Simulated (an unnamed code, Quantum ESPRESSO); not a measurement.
Computed results, one entry a study.

```json
{"subject": "Mode couplings of MgSc in the Bh ordering in a second program", "lattice_ang": [[3.1082, -0.0, 0.0], [-1.5541, 2.6918, 0.0], [0.0, 0.0, 5.2939]], "atoms": [["Mg", 0.3333, 0.6667, 0.25], ["Sc", 0.6667, 0.3333, 0.75]], "method": "DFT LDA, scalar-relativistic, plane waves, PAW (and 1 further level or step)", "program": "unnamed code and Quantum ESPRESSO 7.5", "settings_of_one_run": "cutoff 420 eV, 6×6×4 k-mesh, Methfessel-Paxton occupations, smearing width 0.2 eV, 12×12×8 scattering mesh, electron occupations off, 2×2×2 q-mesh", "notes": "The structure was built from a prototype and need not be the compound’s stable phase. The resistivity is not converged: the component that moves most changes by 16 % between the two finest meshes at 300 K. The structure is a hand-built model. At 800 K the mean free path from ρℓ/ρ falls to about 0.68 nm in the direction where it is shortest, a few atomic spacings, where real metals begin to saturate below the Boltzmann values. In the run quoted no mode is imaginary at the wavevectors of the 2×2×2 mesh; wavevectors off that mesh are interpolated. Only scattering by harmonic phonons counts; impurities, grain boundaries and thermal expansion are left out. The structure was built by hand as an ordered model, and its stability against other phases was not tested.", "results": {"run": "LDA, q 2×2×2, k 6×6×4, scattering 12×12×8 (Methfessel–Paxton smearing of 0.2 eV)", "coupling_constant_lambda": "0.796", "log_mean_phonon_energy_omega_log": "13.8 meV", "states_at_the_fermi_level": "1.49 states/eV/spin/cell", "resistivity_at_300_k": "60.4, 60.4, 44.5 μΩ cm (xx, yy, zz)", "drude_plasma_energy": "3.92, 3.92, 4.63 eV (xx, yy, zz)", "resistivity_times_mean_free_path": "10.9, 10.9, 7.79 × 10⁻¹⁶ Ω m² (xx, yy, zz)", "hall_coefficient_at_300_k": "-17, -17, -12 (field along x, y, z) × 10⁻¹¹ m³/C", "change_between_its_two_finest_scattering_meshes": "λ 13 %, resistivity at 300 K 16 %", "time_of_that_run": "36 s", "coupling_lambda_by_gaussian_sums_at_0p2_ev_quantum_espresso_gbrv_cutoff_707_ev_q_2x2x2_k_8x8x4": "1.59"}}
```

Wall times in the study that this comes from, which may hold more runs than are used here (LDA, MgSc, 2 atoms), on shared hosts:

| program | run | k-mesh | cutoff | q-mesh | dense mesh | hardware | runs | wall time |
| --- | --- | --- | --- | --- | --- | --- | --- | --- |
| unnamed code | SCF | 6×6×4 | 420 eV | – | – | 4 threads of Arm Neoverse V2 | 1 | 0.53 s |
| unnamed code | cell relaxation | 12×12×6 | 420 eV | – | – | 4 threads of Arm Neoverse V2 | 3 | 2.5 to 5.6 s each |
| unnamed code | DFPT phonons and electron-phonon coupling | 6×6×4 | 420 eV | 2×2×2 | 12×12×8 | 4 threads of Arm Neoverse V2 | 1 | 36 s |

Each time is that of one step. Some steps read the files of earlier runs, which need not all be listed here.

[Logs are printed without paths, hosts, clocks, repeated set-up lines and the standing remarks that a program may print on its own settings, such as how far it seeks lower states.]

[Hosts, paths, dates, database ids (printed as entryN), source tags and the programs' standing remarks are cut or masked in the printed files.]
